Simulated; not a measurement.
# Simulated STM of Fe monolayer on Ni(111), started antiferromagnetic, part 2 of 2

What would an STM show on Fe monolayer on Ni(111), started antiferromagnetic at several biases?

Plane-wave DFT, PBE, built-in PAW (the session's first sound run).

So far. Step 2 (Relaxing the slab): The work function of the upper face is 4.98 eV.

In doubt: warnings of the run leave room for a lower electronic state, so energies may not be the lowest and differences between runs may mislead.

### Step 3. Images and spectra (continued)

Band density in the ca plane at fractional y = 0.000, with atoms of Ni and Fe within 0.2 Å of it.

Ten steps, logarithmic in the rise over the least value, from '0' (0.0 Å⁻³) to '9' (3.5 Å⁻³), each cell a mean:
```
00000037862000000000001367410000000000000000
11111013431011110011101233210000000000000000
12231000100023310023210111110000000000000000
12221000100023210023210011110000000000000000
11111013431011110011100134210000000000000000
00000037862000000000000367521000000000000000
00000038973000000000001378521000000000000000
01110025652001100001100255421000000000000000
11221001210012210012210122210000000000000000
12331000000023210023310011110000000000000000
11221002210012210012210111110000000000000000
01110025652000100001000245310000000000000000
00000138973000000000001378520000000000000000
```
Columns run along c (16.0 Å, from fractional 0.30 to 0.94 of the cell), rows up along a (5.0 Å). Atoms in or near the plane, at fractional coordinates: Ni at (0.42, 0.00), Ni at (0.42, 0.50), Fe at (0.66, 0.00), Fe at (0.66, 0.50).

By hand: a state at energy E under a flat barrier decays with κ = 0.512 √(barrier in eV) Å⁻¹. For the window at +0.2 V the mean barrier is 4.98 − (+0.10) = 4.88 eV, so κ = 1.13 Å⁻¹ for states at the zone centre; the fit gives 1.14 Å⁻¹. The two agree.

Over the biases and setpoints the corrugation runs from 0.0068 to 0.23 Å.

### Step 4. A changed input

A run with a changed input: it repeats the earlier run that gave the images with kpoints.mp_grid.grid from [18, 30, 1] to [4, 7, 1]; its output block differs too.

File input.yaml:

```yaml
crystal:
  lattice:
    - [4.9780317395, 0.0, 0.0]
    - [1.2445079349, 2.1555509736, 0.0]
    - [0.0, 0.0, 25.1290917902]
  atoms:
    - { symbol: Ni, position: [0.33333333, 0.66666667, 0.3382533707], spin: 0.7 }
    - { symbol: Ni, position: [0.83333333, 0.66666667, 0.3382533707], spin: 0.7 }
    - { symbol: Ni, position: [0.0, 0.0, 0.4191266853], spin: 0.7 }
    - { symbol: Ni, position: [0.5, 0.0, 0.4191266853], spin: 0.7 }
    - { symbol: Ni, position: [0.1666465983, 0.3335981841, 0.4998806899], spin: 0.7 }
    - { symbol: Ni, position: [0.6662668512, 0.3341216844, 0.4996798479], spin: 0.7 }
    - { symbol: Ni, position: [0.3304504801, 0.6698377775, 0.5817695616], spin: 0.7 }
    - { symbol: Ni, position: [0.8309555732, 0.6693775587, 0.5814577912], spin: 0.7 }
    - { symbol: Fe, position: [-0.0020113992, 0.0021294158, 0.6614647527], spin: 3.0 }
    - { symbol: Fe, position: [0.4976988166, 0.0027600929, 0.6623885927], spin: -3.0 }
magnetization:
  spin_polarized: true
kpoints:
  mp_grid: { grid: [4, 7, 1] }
hamiltonian:
  xc: pbe
scf:
  occupations: { method: fermi_dirac, width: 0.05 }
  convergence: { dr2_threshold: 1.0e-09 }
  n_extra_bands: 22
efield:
  axis: 3
  dipole_correction: true
  ramp_position: 0.97
  ramp_width: 0.06
output:
  band_densities: [{ e_range: [-0.7, 0] }, { e_range: [0, 0.7] }]
  write_potential: true
  write_density: true
  volumetric_format: npy
```

On the command line:

```
$ dft run input.yaml --threads 4 --pin off --max-ram 12288MiB --backend cpu --events-out ev --progress --plain --runs-dir out
```

It took 92 s on 4 threads of Arm Neoverse V1, shared host; peak memory 1.5 GiB.

```csv
quantity,this run,earlier run,difference
"work function, upper face (eV)",4.971,4.979,-0.0083
"work function, lower face (eV)",5.055,5.056,-8.5e-4
dipole along the normal (e·Å),0.005003,0.004563,4.4e-4
total moment (μB),4.838,4.840,-0.0018
decay constant at -0.7 V (Å⁻¹),1.214,1.208,0.0054
"corrugation at -0.7 V, setpoint from 2.5 Å (Å)",0.05030,0.04774,0.0026
"corrugation at -0.7 V, setpoint from 2.5 Å, polarised tip (Å)",0.07366,0.08946,-0.016
decay constant at +0.7 V (Å⁻¹),1.127,1.133,-0.0063
"corrugation at +0.7 V, setpoint from 2.5 Å (Å)",0.08148,0.1111,-0.030
```

What moves beyond 0.01 in its unit (for the dipole 0.5 % and 5e-5 e·Å, for corrugations under 0.1 Å a tenth of their size): dipole along the normal (+0.00044 e·Å), corrugation at +0.7 V, setpoint from 2.5 Å (-0.0296 Å) and corrugation at -0.7 V, setpoint from 2.5 Å, polarised tip (-0.0158 Å).

The change shows in the results, which are not taken further.

### Step 5. The same run with other settings: basis.xc_grid = 2

Another changed input: it repeats the earlier run that gave the images with basis.xc_grid to 2; its output block differs too.

Edit input.yaml of step 4 so:

```diff
@@ -19,3 +19,3 @@
 kpoints:
-  mp_grid: { grid: [4, 7, 1] }
+  mp_grid: { grid: [18, 30, 1] }
 hamiltonian:
@@ -36 +36,3 @@
   volumetric_format: npy
+basis:
+  xc_grid: 2
```

Elapsed: 27 min, on 4 threads; peak memory 8.8 GiB.

Numbers from this step:

| Property | Result |
| --- | --- |
| dipole along the normal | 0.004574 e·Å |
| decay constant at +0.7 V | 1.132 Å⁻¹ |
| step between the vacuum levels | -0.07714 eV |

Tip height over the top atom over a1 and a2. Constant current at the density 1.026e-03 e/Å^3, sample bias -0.7 V.

Ten even steps from '0' (2.475 Å) to '9' (2.523 Å):
```
101123568999987532
101123568999987532
101123567899987532
101123567899987532
100123567899987532
100123567899987542
100123567899987542
100123567889887542
100123567888887542
100023567888876532
100013567888876532
100013567888876532
100013567888876532
100013567898876532
100123568899876532
100123568999876532
100123568999986532
101123568999986532
```
Columns: a1 from 0 to 0.944; rows upwards: a2 from 0 to 0.944.

Tip height over the top atom over a1 and a2. Constant current at the density 9.913e-04 e/Å^3, sample bias -0.7 V, tip polarisation 0.4 along the up spin.

Values in Å, 12 rows by 16 columns, each cell a mean:
```
2.536 2.533 2.524 2.512 2.498 2.485 2.472 2.462 2.457 2.463 2.476 2.490 2.504 2.516 2.526 2.534
2.531 2.530 2.525 2.515 2.505 2.494 2.483 2.472 2.465 2.467 2.475 2.486 2.498 2.509 2.518 2.526
2.520 2.523 2.521 2.515 2.508 2.501 2.494 2.486 2.479 2.477 2.480 2.486 2.494 2.502 2.509 2.515
2.511 2.513 2.514 2.511 2.507 2.503 2.499 2.494 2.489 2.486 2.487 2.491 2.496 2.500 2.504 2.507
2.501 2.501 2.502 2.501 2.501 2.500 2.500 2.500 2.499 2.498 2.497 2.499 2.502 2.503 2.503 2.501
2.497 2.494 2.493 2.492 2.492 2.493 2.496 2.500 2.503 2.504 2.505 2.507 2.509 2.509 2.506 2.502
2.499 2.491 2.486 2.482 2.481 2.482 2.487 2.493 2.501 2.506 2.510 2.514 2.517 2.518 2.515 2.508
2.505 2.494 2.484 2.478 2.473 2.472 2.476 2.484 2.495 2.504 2.511 2.517 2.522 2.525 2.523 2.516
2.516 2.504 2.490 2.478 2.469 2.464 2.463 2.470 2.483 2.496 2.507 2.517 2.525 2.531 2.532 2.528
2.526 2.513 2.498 2.484 2.471 2.461 2.456 2.460 2.472 2.487 2.501 2.513 2.524 2.532 2.536 2.535
2.535 2.524 2.509 2.493 2.478 2.465 2.455 2.452 2.460 2.474 2.490 2.505 2.519 2.529 2.537 2.539
2.538 2.530 2.518 2.503 2.487 2.473 2.461 2.453 2.455 2.466 2.482 2.498 2.512 2.524 2.534 2.539
```
Columns: a1 from 0 to 0.944; rows upwards: a2 from 0 to 0.944.

Tip height over the top atom over a1 and a2. Constant current at the density 9.796e-04 e/Å^3, sample bias +0.7 V.

Ten even steps from '0' (2.46 Å) to '9' (2.57 Å):
```
111123579997521001
111113578997531001
111112468987531011
111112357887531111
111112356776531111
111112346665431111
111122345655421111
111123445554321111
111223455543211011
111234556543210011
111234566643100011
111234677653100001
111235678753100001
111235788864200001
111235789975200001
111124789986310001
111124689986410001
111124689997420001
```
Columns: a1 from 0 to 0.944; rows upwards: a2 from 0 to 0.944.

Tip height over the top atom over a1 and a2. Constant current at the density 1.003e-03 e/Å^3, sample bias +0.7 V, tip polarisation 0.4 along the up spin.

Ten even steps from '0' (2.37 Å) to '9' (2.64 Å):
```
000235789998753100
000235789998753100
000235689998753100
001235688998753100
001234678988753100
001235678888653200
001235678887653100
001235678887643100
001245678877643100
001245788877542100
001246788876542100
001246788887532100
001246789987532100
001246899987532100
001246899987642100
001246899998642100
001246799998642100
001235799998642100
```
Columns: a1 from 0 to 0.944; rows upwards: a2 from 0 to 0.944.

```csv
quantity,this run,earlier run,difference
"work function, upper face (eV)",4.979,4.979,-2.5e-5
"work function, lower face (eV)",5.056,5.056,1.6e-4
dipole along the normal (e·Å),0.004574,0.004563,1.1e-5
total moment (μB),4.840,4.840,1.6e-6
decay constant at -0.7 V (Å⁻¹),1.208,1.208,-8.3e-4
"corrugation at -0.7 V, setpoint from 2.5 Å (Å)",0.04775,0.04774,1.1e-5
"corrugation at -0.7 V, setpoint from 2.5 Å, polarised tip (Å)",0.08937,0.08946,-8.8e-5
decay constant at +0.7 V (Å⁻¹),1.132,1.133,-0.0013
"corrugation at +0.7 V, setpoint from 2.5 Å (Å)",0.1116,0.1111,4.9e-4
```

Nothing in the table moves by 0.01 in its unit (for the dipole 0.5 % and 5e-5 e·Å). The run took 23 SCF cycles against 24.

### Step 6. What came out

- work function: 4.98 eV
- filled states, sample bias -0.2 V, setpoint the mean density at 2.5 Å: corrugation 0.14 Å, highest 1.2 Å off the nearest upper atom (Fe)
- filled states, sample bias -0.2 V, setpoint the mean density at 4 Å: corrugation 0.054 Å, highest 1.3 Å off the nearest upper atom (Fe)
- filled states, sample bias -0.7 V, setpoint the mean density at 2.5 Å: corrugation 0.048 Å, highest over Fe
- filled states, sample bias -0.7 V, setpoint the mean density at 4 Å: corrugation 0.023 Å, highest over Fe
- filled states, sample bias -1.5 V, setpoint the mean density at 2.5 Å: corrugation 0.026 Å, highest over Fe
- filled states, sample bias -1.5 V, setpoint the mean density at 4 Å: corrugation 0.0093 Å, too flat to name a site
- empty states, sample bias +0.2 V, setpoint the mean density at 2.5 Å: corrugation 0.23 Å, highest over Fe
- empty states, sample bias +0.2 V, setpoint the mean density at 4 Å: corrugation 0.083 Å, highest over Fe
- empty states, sample bias +0.7 V, setpoint the mean density at 2.5 Å: corrugation 0.11 Å, highest over Fe
- empty states, sample bias +0.7 V, setpoint the mean density at 4 Å: corrugation 0.037 Å, highest over Fe
- empty states, sample bias +1.5 V, setpoint the mean density at 2.5 Å: corrugation 0.069 Å, highest over Fe
- empty states, sample bias +1.5 V, setpoint the mean density at 4 Å: corrugation 0.0068 Å, too flat to name a site

What this shows: The bright spots lie over a site between the upper atoms or, by bias and height, over Fe in the filled states and over Fe in the empty states, with corrugations from 0.0068 to 0.23 Å. Between 3 and 5 Å the density falls as exp(−2κz) with κ from 1.07 to 1.25 Å⁻¹, so the current drops by a factor of 8.5 to 12 per ångström. A spin-polarised tip changes the corrugation; over all biases run the largest change is from 0.11 to 0.27 Å. The Tersoff-Hamann model takes an s-wave tip and leaves out forces between tip and sample. Images nearer than 3 Å are at the edge of what it can describe. The in-plane cell was held at the value typed in, not relaxed. The program found another magnetic order that lies lower in at least one run, so the order shown is not the ground state. The program flags that a lower electronic or magnetic state may exist in some of these runs, so differences between them are in doubt.

[Logs are printed without paths, hosts, clocks, repeated set-up lines and the standing remarks that a program may print on its own settings, such as how far it seeks lower states.]

[Hosts, paths, dates, database ids (printed as entryN), source tags and the programs' standing remarks are cut or masked in the printed files.]
